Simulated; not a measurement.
# Simulated STM of Ni(100)-(2x1) missing row, part 2 of 2

Aim: Tersoff-Hamann images and vacuum spectra of Ni(100)-(2x1) missing row.

Plane-wave DFT, PBE, built-in PAW (the session's first sound run).

So far. Step 2 (Relaxation): The work function of the upper face is 4.45 eV. Step 3 (Images and spectra): Over the biases and setpoints the corrugation runs from 0.22 to 0.94 Å.

**5. A changed input: efield.amplitude = -0.05**

Another changed input: it repeats the earlier run that gave the images with efield.amplitude to -0.05; its output block differs too.

Input file input.yaml:

```yaml
crystal:
  lattice:
    - [4.9780317396, 0.0, 0.0]
    - [0.0, 2.4890158698, 0.0]
    - [0.0, 0.0, 22.28]
  atoms:
    - { symbol: Ni, position: [0.25, 0.5, 0.381508079], spin: 0.7 }
    - { symbol: Ni, position: [0.75, 0.5, 0.381508079], spin: 0.7 }
    - { symbol: Ni, position: [0.0, 0.0, 0.460502693], spin: 0.7 }
    - { symbol: Ni, position: [0.5, 0.0, 0.460502693], spin: 0.7 }
    - { symbol: Ni, position: [0.2578713025, 0.5, 0.5394536629], spin: 0.7 }
    - { symbol: Ni, position: [0.7421286975, 0.5, 0.5394536629], spin: 0.7 }
    - { symbol: Ni, position: [0.0, 0.0, 0.6095770691], spin: 0.7 }
magnetization:
  spin_polarized: true
kpoints:
  mp_grid: { grid: [12, 24, 1] }
hamiltonian:
  xc: pbe
scf:
  occupations: { method: fermi_dirac, width: 0.05 }
  convergence: { dr2_threshold: 1.0e-09 }
  n_extra_bands: 17
efield:
  axis: 3
  dipole_correction: true
  ramp_position: 0.97
  ramp_width: 0.06
  amplitude: -0.05
output:
  band_densities: [{ e_range: [-0.4, 0] }, { e_range: [0, 0.4] }]
  write_potential: true
  write_density: true
  volumetric_format: npy
```

On the command line:

```
$ dft run input.yaml --threads 4 --pin off --max-ram 6144MiB --backend cpu --events-out ev --progress --plain --runs-dir out
```

Wall time 3.4 min (4 threads of Arm Neoverse V2, shared host); peak memory 3.7 GiB.

This step gave:

```
energy at zero smearing  : -40874.2298 eV
total moment             : 4.962 μB
site moments             : 0.7637, 0.7637, 0.7404, 0.6549, 0.7481, 0.7481, 0.8088 μB
dipole along the normal  : 0.003751 e·Å
decay constant at -0.4 V : 1.141 Å⁻¹
decay constant at +0.4 V : 1.101 Å⁻¹
```

Tip height over the top atom over a1 and a2. Constant current at the density 1.367e-04 e/Å^3, sample bias -0.4 V.

Ten even steps from '_' (2.31 Å) to '@' (3.26 Å):
```
@@@@@@%%##**==::______::==**##%%@@@@
@@@@@@%%##**==::______::==**##%%@@@@
@@@@@@%%##**==::______::==**##%%@@@@
@@@@@@%%##**==::______::==**##%%@@@@
@@@@@@%%##**==::______::==**##%%@@@@
@@@@@@%%##**==::______::==**##%%@@@@
@@@@@@%%##**==::______::==**##%%@@@@
@@@@@@%%##**==::______::==**##%%@@@@
@@@@@@%%##**==::______::==**##%%@@@@
@@@@@@%%##**==::______::==**##%%@@@@
@@@@@@%%##**==::______::==**##%%@@@@
@@@@@@%%##**==::______::==**##%%@@@@
@@@@@@%%##**==::______::==**##%%@@@@
@@@@@@%%##**==::______::==**##%%@@@@
@@@@@@%%##**==::______::==**##%%@@@@
@@@@@@%%##**==::______::==**##%%@@@@
@@@@@@%%##**==::______::==**##%%@@@@
@@@@@@%%##**==::______::==**##%%@@@@
```
Columns: a1 from 0 to 0.944; rows upwards: a2 from 0 to 0.944.

Tip height over the top atom over a1 and a2. Constant current at the density 1.192e-04 e/Å^3, sample bias -0.4 V, tip polarisation 0.4 along the up spin.

Ten even steps from '0' (2.36 Å) to '9' (3.25 Å):
```
999876420002467899
999876420002467899
999876420002467899
999876420002467899
999876420002467899
999876420002467899
999875420002457899
999875420002457899
999875420002457899
999875420002457899
999875420002457899
999876420002467899
999876420002467899
999876420002467899
999876420002467899
999876420002467899
999876420002467899
999876420002467899
```
Columns: a1 from 0 to 0.944; rows upwards: a2 from 0 to 0.944.

Tip height over the top atom over a1 and a2. Constant current at the density 1.145e-04 e/Å^3, sample bias +0.4 V.

Values in Å, 12 rows by 16 columns, each cell a mean:
```
3.22 3.20 3.16 3.09 2.99 2.86 2.72 2.59 2.53 2.60 2.74 2.88 3.00 3.10 3.16 3.20
3.21 3.20 3.15 3.08 2.99 2.86 2.72 2.59 2.53 2.60 2.73 2.87 3.00 3.09 3.16 3.20
3.21 3.19 3.15 3.08 2.98 2.85 2.71 2.58 2.52 2.59 2.73 2.87 2.99 3.09 3.16 3.20
3.21 3.19 3.14 3.07 2.97 2.85 2.70 2.57 2.52 2.58 2.72 2.86 2.98 3.08 3.15 3.19
3.20 3.19 3.14 3.07 2.97 2.84 2.70 2.57 2.51 2.58 2.71 2.85 2.98 3.08 3.15 3.19
3.20 3.18 3.14 3.07 2.97 2.84 2.69 2.56 2.51 2.58 2.71 2.85 2.98 3.08 3.15 3.19
3.20 3.18 3.14 3.07 2.97 2.84 2.70 2.56 2.51 2.58 2.71 2.85 2.98 3.08 3.15 3.19
3.20 3.19 3.14 3.07 2.97 2.84 2.70 2.57 2.51 2.58 2.72 2.86 2.98 3.08 3.15 3.19
3.21 3.19 3.15 3.08 2.98 2.85 2.71 2.58 2.52 2.59 2.72 2.87 2.99 3.09 3.15 3.20
3.21 3.20 3.15 3.08 2.98 2.86 2.72 2.58 2.53 2.60 2.73 2.87 2.99 3.09 3.16 3.20
3.22 3.20 3.16 3.09 2.99 2.86 2.72 2.59 2.53 2.60 2.74 2.88 3.00 3.10 3.16 3.20
3.22 3.20 3.16 3.09 2.99 2.87 2.72 2.59 2.53 2.60 2.74 2.88 3.00 3.10 3.16 3.20
```
Columns: a1 from 0 to 0.944; rows upwards: a2 from 0 to 0.944.

Tip height over the top atom over a1 and a2. Constant current at the density 1.036e-04 e/Å^3, sample bias +0.4 V, tip polarisation 0.4 along the up spin.

Ten even steps from '0' (2.47 Å) to '9' (3.23 Å):
```
999876421012467899
999876420002467899
999876420002467899
999876420002467899
999875420002457899
999875420002457899
999875420002457899
999875420002457899
999875420002457899
999875420002457899
999875420002457899
999875420002457899
999875420002457899
999876420002467899
999876420002467899
999876420002467899
999876421012467899
999876421012467899
```
Columns: a1 from 0 to 0.944; rows upwards: a2 from 0 to 0.944.

| quantity | this run | earlier run | difference |
| --- | --- | --- | --- |
| dipole along the normal (e·Å) | 0.003751 | 0.03120 | -0.027 |
| total moment (μB) | 4.962 | 4.961 | 0.0010 |
| decay constant at -0.4 V (Å⁻¹) | 1.141 | 1.161 | -0.020 |
| corrugation at -0.4 V, setpoint from 3 Å (Å) | 0.9507 | 0.9421 | 0.0086 |
| corrugation at -0.4 V, setpoint from 3 Å, polarised tip (Å) | 0.8903 | 0.8822 | 0.0080 |
| decay constant at +0.4 V (Å⁻¹) | 1.101 | 1.122 | -0.021 |
| corrugation at +0.4 V, setpoint from 3 Å (Å) | 0.7177 | 0.7119 | 0.0058 |

The applied field differs between the two, so the dipoles differ in any case.

Besides the dipole, what moves beyond 0.01 in its unit (for the dipole 0.5 % and 5e-5 e·Å, for corrugations under 0.1 Å a tenth of their size): decay constant at +0.4 V (-0.0208 Å⁻¹) and decay constant at -0.4 V (-0.0198 Å⁻¹).

**6. Summary of results**

| Item | Value |
| --- | --- |
| work function | 4.45 eV |
| filled states, sample bias -0.05 V, setpoint the mean density at 3 Å | corrugation 0.80 Å, highest over Ni |
| filled states, sample bias -0.05 V, setpoint the mean density at 5 Å | corrugation 0.37 Å, highest over Ni |
| filled states, sample bias -0.4 V, setpoint the mean density at 3 Å | corrugation 0.94 Å, highest over Ni |
| filled states, sample bias -0.4 V, setpoint the mean density at 5 Å | corrugation 0.39 Å, highest over Ni |
| filled states, sample bias -1.2 V, setpoint the mean density at 3 Å | corrugation 0.89 Å, highest over Ni |
| filled states, sample bias -1.2 V, setpoint the mean density at 5 Å | corrugation 0.36 Å, highest 0.8 Å off the nearest upper atom (Ni) |
| empty states, sample bias +0.05 V, setpoint the mean density at 3 Å | corrugation 0.61 Å, highest over Ni |
| empty states, sample bias +0.05 V, setpoint the mean density at 5 Å | corrugation 0.22 Å, highest 1.2 Å off the nearest upper atom (Ni) |
| empty states, sample bias +0.4 V, setpoint the mean density at 3 Å | corrugation 0.71 Å, highest over Ni |
| empty states, sample bias +0.4 V, setpoint the mean density at 5 Å | corrugation 0.29 Å, highest over Ni |
| empty states, sample bias +1.2 V, setpoint the mean density at 3 Å | corrugation 0.77 Å, highest over Ni |
| empty states, sample bias +1.2 V, setpoint the mean density at 5 Å | corrugation 0.29 Å, highest 0.8 Å off the nearest upper atom (Ni) |

**Reading.** The bright spots lie over Ni or, by bias and height, over a point to the side of Ni in the filled states and over Ni or, by bias and height, over a site between the upper atoms or, by bias and height, over a point to the side of Ni in the empty states, with corrugations from 0.22 to 0.94 Å. Between 3 and 5 Å the density falls as exp(−2κz) with κ from 1.03 to 1.20 Å⁻¹, so the current drops by a factor of 7.8 to 11 per ångström. A spin-polarised tip changes the corrugation; over all biases run the largest change is from 0.80 to 0.88 Å. Windows of 0.1 eV or less hold few states of the mesh, so their images are sensitive to sampling. The Tersoff-Hamann model takes an s-wave tip and leaves out forces between tip and sample. The in-plane cell was held at the value typed in, not relaxed. The magnetic order is the one reached from the typed start; other orders were not compared.

[Logs are printed without paths, hosts, clocks, repeated set-up lines and the standing remarks that a program may print on its own settings, such as how far it seeks lower states.]

[Hosts, paths, dates, database ids (printed as entryN), source tags and the programs' standing remarks are cut or masked in the printed files.]
